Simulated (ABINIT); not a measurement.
# Sn2TeSe (P4mm): from the cell to the phonon bands, part 2 of 4

How does Sn2TeSe (P4mm) vibrate, and is this structure a minimum?

ABINIT 10.8.3; DFT LDA, scalar-relativistic, plane waves, HGH norm-conserving pseudopotentials.

So far. Step 4 (Relaxing the cell and atoms): The volume changes by +0.5 % in this run and stands -3.6 % from the first cell. Step 5 (Ground state): The cell stands at -0.23 GPa: the relaxation ran with a smoothed and higher cutoff, and the difference is a stress of the finite basis. The relaxed cell has a = 4.318, c = 11.280 Å (conventional setting).

The structure was built from a prototype and need not be the compound's stable phase.

### Step 6. The gap at rest

Empty bands on the ground state's density check that the gap assumed so far is there in this cell.

File gap.abi:

```
# empty bands on the ground state's density
iscf -2
getden_filepath "gso_DEN"
tolwfr 1.0d-12
nbdbuf 2
prtwf 0

# basis, mesh and filling
ecut 20.0
ixc 7
ngkpt 6 6 2
nshiftk 1
shiftk 0.0 0.0 0.0
istwfk *1
occopt 1
nband 14
nstep 100
diemac 9.0
prtebands 0
prtgsr 0
useylm 1

# cell and atoms
acell 3*1.0 Angstrom
rprim 
    4.317579737 0.0 0.0
    0.0 4.317579737 0.0
    0.0 0.0 11.27960978
ntypat 3
znucl 50 52 34
natom 4
typat 1 1 2 3
xred 
    0.5 0.0 0.3803314186
    0.0 0.5 0.6095754324
    0.5 0.0 0.6355154984
    0.0 0.5 0.3745776506
pp_dirpath "./pseudo"
pseudos "Sn.hgh, Te.hgh, Se.hgh"
```

Command:

```console
OMP_NUM_THREADS=1 mpirun -n 4 abinit gap.abi > gap.log
```

Numbers of over 12 decimals in the logs are rounded to 6 here.

gap.abo, the main output file:

```text
[banners, grids, parts of the stress and lines that vanish by symmetry left out]
- input  file    -> gap.abi
- output file    -> gap.abo
- root for input  files -> gapi
[...]
Symmetries : space group P4 m m (# 99); Bravais tP (primitive tetrag.)
[...]
mpw =        6084          nfft =      116640          nkpt =          20
[...]
== DATASET  1 ==================================================================
[...]
cutoff_energies: {ecut:  20.0, pawecutdg:  -1.0, }
[...]
Exchange-correlation functional for the present dataset will be:
  LDA: Perdew-Wang 92 LSD fit to Ceperley-Alder data - ixc=7
[...]
-outvars: echo values of variables after computation
            acell      1.8897261259E+00  1.8897261259E+00  1.8897261259E+00 Bohr
================================================================================
```

Wall time 9.9 s (4 MPI ranks of Arm Neoverse V2, shared host).

This step gave:

| Quantity | Value |
| --- | --- |
| gap on the k-mesh | 1.119 eV |

In this cell the gap on the mesh is 1.1 eV, indirect (smallest direct 1.2 eV), so fixed occupations hold.

### Step 7. Zone-centre response

The derivative of the wavefunctions by k comes first, since the response to a field is built on it; then the field and the displacements that symmetry doesn't supply are solved at q = 0.

It reads the wavefunctions written in step 5.

File dfpt_gamma.abi:

```
ndtset 2

# common to the responses
getwfk_filepath "gso_WFK"
kptopt 2
nqpt 1
qpt 0.0 0.0 0.0
asr 0
chneut 0

# d/dk
rfelfd1 2
rfdir1 1 1 1
iscf1 -3
tolwfr1 1.0d-20

# displacements, field
rfphon2 1
rfatpol2 1 4
rfdir2 1 1 1
rfelfd2 3
getddk2 1
tolvrs2 1.0d-10
prtwf2 0
prtpot2 1

# basis, mesh and filling
ecut 20.0
ixc 7
ngkpt 6 6 2
nshiftk 1
shiftk 0.0 0.0 0.0
istwfk *1
occopt 1
nband 10
nstep 100
diemac 9.0
prtebands 0
prtgsr 0
useylm 1

# cell and atoms
acell 3*1.0 Angstrom
rprim 
    4.317579737 0.0 0.0
    0.0 4.317579737 0.0
    0.0 0.0 11.27960978
ntypat 3
znucl 50 52 34
natom 4
typat 1 1 2 3
xred 
    0.5 0.0 0.3803314186
    0.0 0.5 0.6095754324
    0.5 0.0 0.6355154984
    0.0 0.5 0.3745776506
pp_dirpath "./pseudo"
pseudos "Sn.hgh, Te.hgh, Se.hgh"
```

Command:

```console
OMP_NUM_THREADS=1 mpirun -n 4 abinit dfpt_gamma.abi > dfpt_gamma.log
```

dfpt_gamma.abo, the main output file:

```text
[banners, grids, parts of the stress and lines that vanish by symmetry left out]
- input  file    -> dfpt_gamma.abi
- output file    -> dfpt_gamma.abo
- root for input  files -> dfpt_gammai
[...]
DATASET    1 : space group P4 m m (# 99); Bravais tP (primitive tetrag.)
[...]
nfft =      116640          nkpt =          40
[...]
DATASET    2 : space group P4 m m (# 99); Bravais tP (primitive tetrag.)
[...]
nfft =      116640          nkpt =          40
[...]
== DATASET  1 ==================================================================
[...]
cutoff_energies: {ecut:  20.0, pawecutdg:  -1.0, }
[...]
Exchange-correlation functional for the present dataset will be:
  LDA: Perdew-Wang 92 LSD fit to Ceperley-Alder data - ixc=7
[...]
- 34.00000   6.00000     10605                znucl, zion, pspdat
[...]
Perturbation : derivative vs k along direction   1
[...]
-ETOT  1  -12.633150076579     -1.263E+01 4.094E-01 0.000E+00
 ETOT  2  -12.765027613686     -1.319E-01 1.636E-02 0.000E+00
 ETOT  3  -12.773382653178     -8.355E-03 9.200E-04 0.000E+00
 ETOT  4  -12.774225826669     -8.432E-04 1.450E-04 0.000E+00
 ETOT  5  -12.774321569237     -9.574E-05 1.163E-05 0.000E+00
[...]
At SCF step   23   max residual=  9.91E-21 < tolwfr=  1.00E-20 =>converged.
[...]
Perturbation : derivative vs k along direction   2
[...]
-ETOT  1  -12.633150076454     -1.263E+01 4.094E-01 0.000E+00
[...]
At SCF step   23   max residual=  9.91E-21 < tolwfr=  1.00E-20 =>converged.
[...]
Perturbation : derivative vs k along direction   3
[...]
-ETOT  1  -1.926734     -1.927E+00 5.495E-03 0.000E+00
[...]
At SCF step   21   max residual=  9.89E-21 < tolwfr=  1.00E-20 =>converged.
[...]
1        1       4.5470435508   -0.0000000000
     1        2       0.0000000000    0.0000000000
     1        3       0.0000000000    0.0000000000
     2        1       0.0000000000    0.0000000000
     2        2       4.5470435508   -0.0000000000
     2        3       0.0000000000    0.0000000000
     3        1       0.0000000000    0.0000000000
     3        2       0.0000000000    0.0000000000
     3        3       2.4366893563   -0.0000000000
[...]
== DATASET  2 ==================================================================
[...]
cutoff_energies: {ecut:  20.0, pawecutdg:  -1.0, }
[...]
Exchange-correlation functional for the present dataset will be:
  LDA: Perdew-Wang 92 LSD fit to Ceperley-Alder data - ixc=7
[...]
Perturbation : displacement of atom   1   along direction   1
[...]
-ETOT  1   11.840326454557     -6.391E+01 4.305E-01 2.777E+04
[...]
At SCF step   13       vres2   =  1.40E-11 < tolvrs=  1.00E-10 =>converged.
[...]
Perturbation : displacement of atom   1   along direction   3
[...]
-ETOT  1   1821.2563273178      1.161E+03 2.514E+01 1.963E+07
[...]
At SCF step   20       vres2   =  4.64E-11 < tolvrs=  1.00E-10 =>converged.
[...]
Perturbation : displacement of atom   2   along direction   1
[...]
-ETOT  1   14.359611587554     -6.432E+01 9.355E-01 3.063E+04
[...]
At SCF step   13       vres2   =  5.72E-11 < tolvrs=  1.00E-10 =>converged.
[...]
Perturbation : displacement of atom   2   along direction   3
[...]
-ETOT  1   2365.4186961797      1.701E+03 1.152E+01 2.569E+07
[...]
At SCF step   20       vres2   =  5.75E-11 < tolvrs=  1.00E-10 =>converged.
[...]
Perturbation : displacement of atom   3   along direction   1
[...]
-ETOT  1   63.458536948986     -1.773E+02 2.196E+00 1.356E+05
[...]
Perturbation : displacement of atom   3   along direction   3
[...]
-ETOT  1   6102.7570988001      4.187E+03 1.806E+01 6.482E+07
[...]
Perturbation : displacement of atom   4   along direction   1
[...]
-ETOT  1   126.16457245145     -2.558E+02 1.231E+00 2.546E+05
[...]
Perturbation : displacement of atom   4   along direction   3
[...]
-ETOT  1   7074.1700248441      4.179E+03 4.294E+01 7.142E+07
[...]
Perturbation : homogeneous electric field along direction   1
[...]
-ETOT  1  -1434.1661360006     -1.434E+03 4.924E+01 3.146E+04
[...]
At SCF step   15       vres2   =  6.73E-11 < tolvrs=  1.00E-10 =>converged.
[...]
Perturbation : homogeneous electric field along direction   3
[...]
-ETOT  1   177.84188978310      1.778E+02 5.191E-01 2.251E+06
[...]
ETOT 18  -9.863089      3.553E-14 7.677E-15 1.782E-10
 ETOT 19  -9.863089     -3.482E-13 4.346E-16 2.517E-11
 At SCF step   19       vres2   =  2.52E-11 < tolvrs=  1.00E-10 =>converged.
[...]
Dielectric tensor, in cartesian coordinates,
[...]
1    6   1    6        22.9967901411        -0.0000000000
   1    6   2    6        -0.0000000000        -0.0000000000
   1    6   3    6        -0.0000000000        -0.0000000000
   2    6   1    6        -0.0000000000        -0.0000000000
   2    6   2    6        22.9967901411        -0.0000000000
   2    6   3    6        -0.0000000000        -0.0000000000
   3    6   1    6        -0.0000000000        -0.0000000000
   3    6   2    6        -0.0000000000        -0.0000000000
   3    6   3    6         2.0052580202        -0.0000000000
  Effective charges, in cartesian coordinates,
[...]
1    1   1    6         6.4960053071         0.0000000000
   2    1   1    6         0.0000000000         0.0000000000
   3    1   1    6         0.0000000000         0.0000000000
   1    2   1    6         7.4101991749         0.0000000000
   2    2   1    6         0.0000000000         0.0000000000
[...]
Effective charges, in cartesian coordinates,
[...]
2    6   1    4         0.0000000000         0.0000000000
   3    6   1    4         0.0000000000         0.0000000000
   1    6   2    4         0.0000000000         0.0000000000
   2    6   2    4        -7.2455191364         0.0000000000
   3    6   2    4         0.0000000000         0.0000000000
   1    6   3    4         0.0000000000         0.0000000000
   2    6   3    4         0.0000000000         0.0000000000
   3    6   3    4        -0.3423221495         0.0000000000
  Phonon wavevector (reduced coordinates) :  0.00000  0.00000  0.00000
 Phonon energies in Hartree :
[...]
Phonon frequencies in cm-1    :
- -4.835844E+01 -4.835844E+01 -6.363824E-01  1.607191E+00  1.607191E+00
-  5.251908E+01  5.251908E+01  6.683173E+01  9.766376E+01  9.766376E+01
-  1.420206E+02  1.878543E+02
  Phonon at Gamma, with non-analyticity in the
[...]
Phonon energies in Hartree :
[...]
Phonon frequencies in cm-1    :
- -4.835844E+01 -6.363824E-01  2.093482E-01  1.607191E+00  3.831117E+01
-  5.251908E+01  6.683173E+01  8.872498E+01  9.766376E+01  1.363682E+02
-  1.420206E+02  1.878543E+02
  Phonon at Gamma, with non-analyticity in the
[...]
Phonon energies in Hartree :
[...]
Phonon frequencies in cm-1    :
- -4.835844E+01 -6.363824E-01  2.093470E-01  1.607191E+00  3.831117E+01
-  5.251908E+01  6.683173E+01  8.872498E+01  9.766376E+01  1.363682E+02
-  1.420206E+02  1.878543E+02
  Phonon at Gamma, with non-analyticity in the
[...]
Phonon energies in Hartree :
[...]
Phonon frequencies in cm-1    :
- -4.835844E+01 -4.835844E+01 -6.363566E-01  1.607191E+00  1.607191E+00
-  5.251908E+01  5.251908E+01  6.684006E+01  9.766376E+01  9.766376E+01
-  1.423840E+02  1.888131E+02
[...]
fcart2     0.0000000000E+00  0.0000000000E+00  0.0000000000E+00
           strten2     0.0000000000E+00  0.0000000000E+00  0.0000000000E+00
================================================================================
```

Elapsed: 5.2 min, on 4 MPI ranks; 21 min of CPU time.

This step gave:

```
miss of the charge sum rule                                       : 0.6454 e
largest acoustic frequency at the zone centre before the sum rule : 1.61 cm⁻¹
highest optical zone-centre mode (no LO-TO term)                  : 187.8 cm⁻¹
lowest optical zone-centre mode                                   : -48.36 cm⁻¹
mean high-frequency dielectric constant                           : 16.00
largest Born charge in size (third of the trace)                  : 5.032 e
```

Born charge (rows field, columns displacement), before the sum rule (e), principal values of the symmetric part by kind of site:

| atom | atoms with these values | low | middle | high | mean |
| --- | --- | --- | --- | --- | --- |
| Sn1 | 1 | 0.37 | 6.50 | 6.50 | 4.45 |
| Sn2 | 1 | 0.28 | 7.41 | 7.41 | 5.03 |
| Te3 | 1 | -6.02 | -6.02 | -0.30 | -4.11 |
| Se4 | 1 | -7.25 | -7.25 | -0.34 | -4.94 |

In full for Sn2:

```
7.41 0.00 0.00
0.00 7.41 0.00
0.00 0.00 0.28
```

High-frequency dielectric tensor:

```
23.00  0.00  0.00
 0.00 23.00  0.00
 0.00  0.00  2.01
```

The acoustic modes at Γ come out as far as 1.6 cm⁻¹ from zero, where they should vanish, a small numerical error; the Born charges miss their sum rule by 0.65 e, too much: mesh or cutoff is short for the field response. The lowest optical mode is imaginary, 48i cm⁻¹, an instability at this level and on this k mesh.

### Step 8. Phonons on a q mesh

Linear response treats each wavevector of the 2×2×1 mesh in the unit cell; the first-order potentials are kept for the electron-phonon matrix elements.

File dfpt_q.abi:

```
ndtset 2

# wavevectors
qpt1 0.5 0.0 0.0
qpt2 0.5 0.5 0.0

# displacements
getwfk_filepath "gso_WFK"
getwfq_filepath "gso_WFK"
kptopt 3
nqpt 1
rfphon 1
rfatpol 1 4
rfdir 1 1 1
tolvrs 1.0d-10
prtwf 0
prtpot 1

# basis, mesh and filling
ecut 20.0
ixc 7
ngkpt 6 6 2
nshiftk 1
shiftk 0.0 0.0 0.0
istwfk *1
occopt 1
nband 10
nstep 100
diemac 9.0
prtebands 0
prtgsr 0
useylm 1

# cell and atoms
acell 3*1.0 Angstrom
rprim 
    4.317579737 0.0 0.0
    0.0 4.317579737 0.0
    0.0 0.0 11.27960978
ntypat 3
znucl 50 52 34
natom 4
typat 1 1 2 3
xred 
    0.5 0.0 0.3803314186
    0.0 0.5 0.6095754324
    0.5 0.0 0.6355154984
    0.0 0.5 0.3745776506
pp_dirpath "./pseudo"
pseudos "Sn.hgh, Te.hgh, Se.hgh"
```

Command:

```console
OMP_NUM_THREADS=1 mpirun -n 4 abinit dfpt_q.abi > dfpt_q.log
```

dfpt_q.abo, the main output file:

```text
[banners, grids, parts of the stress and lines that vanish by symmetry left out]
- input  file    -> dfpt_q.abi
- output file    -> dfpt_q.abo
- root for input  files -> dfpt_qi
[...]
DATASET    1 : space group P4 m m (# 99); Bravais tP (primitive tetrag.)
[...]
nfft =      116640          nkpt =          72
[...]
DATASET    2 : space group P4 m m (# 99); Bravais tP (primitive tetrag.)
[...]
nfft =      116640          nkpt =          72
[...]
== DATASET  1 ==================================================================
[...]
cutoff_energies: {ecut:  20.0, pawecutdg:  -1.0, }
[...]
Exchange-correlation functional for the present dataset will be:
  LDA: Perdew-Wang 92 LSD fit to Ceperley-Alder data - ixc=7
[...]
Perturbation : displacement of atom   1   along direction   1
[...]
-ETOT  1   298.52192094547      2.020E+02 1.235E+00 1.930E+06
 ETOT  2   64.722835344920     -2.338E+02 9.002E-01 2.678E+05
 ETOT  3   5.827400     -5.890E+01 1.295E-01 1.703E+04
 ETOT  4   3.076504     -2.751E+00 4.478E-03 1.179E+03
 ETOT  5   2.988805     -8.770E-02 5.346E-04 1.925E+02
[...]
At SCF step   18       vres2   =  5.42E-11 < tolvrs=  1.00E-10 =>converged.
[...]
Perturbation : displacement of atom   1   along direction   2
[...]
-ETOT  1   6.748758     -6.786E+01 2.481E-01 1.274E+04
[...]
At SCF step   12       vres2   =  5.22E-11 < tolvrs=  1.00E-10 =>converged.
[...]
Perturbation : displacement of atom   1   along direction   3
[...]
-ETOT  1   385.51797126353     -2.054E+02 6.996E+00 1.764E+06
[...]
At SCF step   17       vres2   =  2.53E-11 < tolvrs=  1.00E-10 =>converged.
[...]
Perturbation : displacement of atom   2   along direction   1
[...]
-ETOT  1   280.07754790638      1.807E+02 2.482E+00 1.849E+06
[...]
At SCF step   17       vres2   =  3.00E-11 < tolvrs=  1.00E-10 =>converged.
[...]
Perturbation : displacement of atom   2   along direction   2
[...]
-ETOT  1   9.393321     -6.814E+01 4.955E-01 1.484E+04
[...]
Perturbation : displacement of atom   2   along direction   3
[...]
-ETOT  1   477.52705892199     -1.176E+02 6.018E+00 2.054E+06
[...]
Perturbation : displacement of atom   3   along direction   1
[...]
-ETOT  1   1026.0726252578      7.387E+02 2.475E+00 6.495E+06
[...]
Perturbation : displacement of atom   3   along direction   2
[...]
-ETOT  1   50.669865355165     -1.875E+02 1.573E+00 9.253E+04
[...]
Perturbation : displacement of atom   3   along direction   3
[...]
-ETOT  1   1618.4088739863     -1.415E+02 7.643E+00 7.138E+06
[...]
Perturbation : displacement of atom   4   along direction   1
[...]
-ETOT  1   1208.8043668100      7.802E+02 3.729E+00 7.454E+06
[...]
Perturbation : displacement of atom   4   along direction   2
[...]
-ETOT  1   108.19509034594     -2.712E+02 9.526E-01 1.937E+05
[...]
Perturbation : displacement of atom   4   along direction   3
[...]
-ETOT  1   2307.3443849921     -4.317E+02 8.215E+00 9.323E+06
[...]
Phonon wavevector (reduced coordinates) :  0.50000  0.00000  0.00000
 Phonon energies in Hartree :
[...]
Phonon frequencies in cm-1    :
-  4.162232E+01  4.644788E+01  5.235833E+01  9.012377E+01  9.595311E+01
-  1.024637E+02  1.044950E+02  1.111696E+02  1.168139E+02  1.263091E+02
-  1.508710E+02  1.813868E+02
[...]
== DATASET  2 ==================================================================
[...]
cutoff_energies: {ecut:  20.0, pawecutdg:  -1.0, }
[...]
Exchange-correlation functional for the present dataset will be:
  LDA: Perdew-Wang 92 LSD fit to Ceperley-Alder data - ixc=7
[...]
Perturbation : displacement of atom   1   along direction   1
[...]
-ETOT  1   77.280498986006     -9.921E+00 1.903E-01 2.889E+05
[...]
Perturbation : displacement of atom   1   along direction   3
[...]
-ETOT  1   177.37815656907     -3.909E+02 5.439E+00 4.775E+05
[...]
Perturbation : displacement of atom   2   along direction   1
[...]
-ETOT  1   87.166449670930     -2.967E+00 3.024E-01 3.223E+05
[...]
Perturbation : displacement of atom   2   along direction   3
[...]
-ETOT  1   205.07374754971     -3.674E+02 3.837E+00 5.276E+05
[...]
Perturbation : displacement of atom   3   along direction   1
[...]
-ETOT  1   274.64764563773      8.121E+00 1.702E+00 9.981E+05
[...]
Perturbation : displacement of atom   3   along direction   3
[...]
-ETOT  1   781.31202073328     -9.276E+02 7.157E+00 2.159E+06
[...]
Perturbation : displacement of atom   4   along direction   1
[...]
-ETOT  1   389.19531876453     -1.857E+01 1.276E+00 1.354E+06
[...]
At SCF step   15       vres2   =  3.05E-11 < tolvrs=  1.00E-10 =>converged.
[...]
Perturbation : displacement of atom   4   along direction   3
[...]
-ETOT  1   1315.8783023236     -1.372E+03 7.816E+00 3.340E+06
[...]
ETOT 15   28.579322183923      2.274E-12 6.900E-13 3.231E-10
 ETOT 16   28.579322183925      1.364E-12 5.485E-14 2.964E-11
 At SCF step   16       vres2   =  2.96E-11 < tolvrs=  1.00E-10 =>converged.
[...]
Phonon wavevector (reduced coordinates) :  0.50000  0.50000  0.00000
 Phonon energies in Hartree :
[...]
Phonon frequencies in cm-1    :
- -3.316580E+01 -3.316580E+01  4.308179E+01  4.647714E+01  4.647714E+01
-  5.172672E+01  7.208371E+01  7.208371E+01  1.080819E+02  1.080819E+02
-  1.421251E+02  1.790814E+02
[...]
strten1     0.0000000000E+00  0.0000000000E+00  0.0000000000E+00
           strten2     0.0000000000E+00  0.0000000000E+00  0.0000000000E+00
================================================================================
```

Run time: 14 min. Hardware: 4 MPI ranks; 57 min of CPU time.

Read from the output:

```yaml
lowest_mode_on_the_q_mesh_acoustic_ones_at_the_zone_centre_apart: -48.41 cm⁻¹
```

Frequencies (cm⁻¹) before the sum rule at the irreducible wavevectors but Γ, which is solved apart; negative means imaginary. Frequencies by wavevector:

```
q (fractions)  star  mode 1  mode 2  mode 3  mode 4  mode 10  mode 11  mode 12
      0.5 0 0     2   41.62   46.45   52.36   90.12    126.3    150.9    181.4
    0.5 0.5 0     1  -33.17  -33.17   43.08   46.48    108.1    142.1    179.1
```

(Part 2 of 4 ends here.)

[Host names and launcher messages were left out of these logs when they were recorded.]

[Logs are printed without paths, hosts, clocks, repeated set-up lines and the standing remarks that a program may print on its own settings, such as how far it seeks lower states.]

[Hosts, paths, dates, database ids (printed as entryN), source tags and the programs' standing remarks are cut or masked in the printed files.]
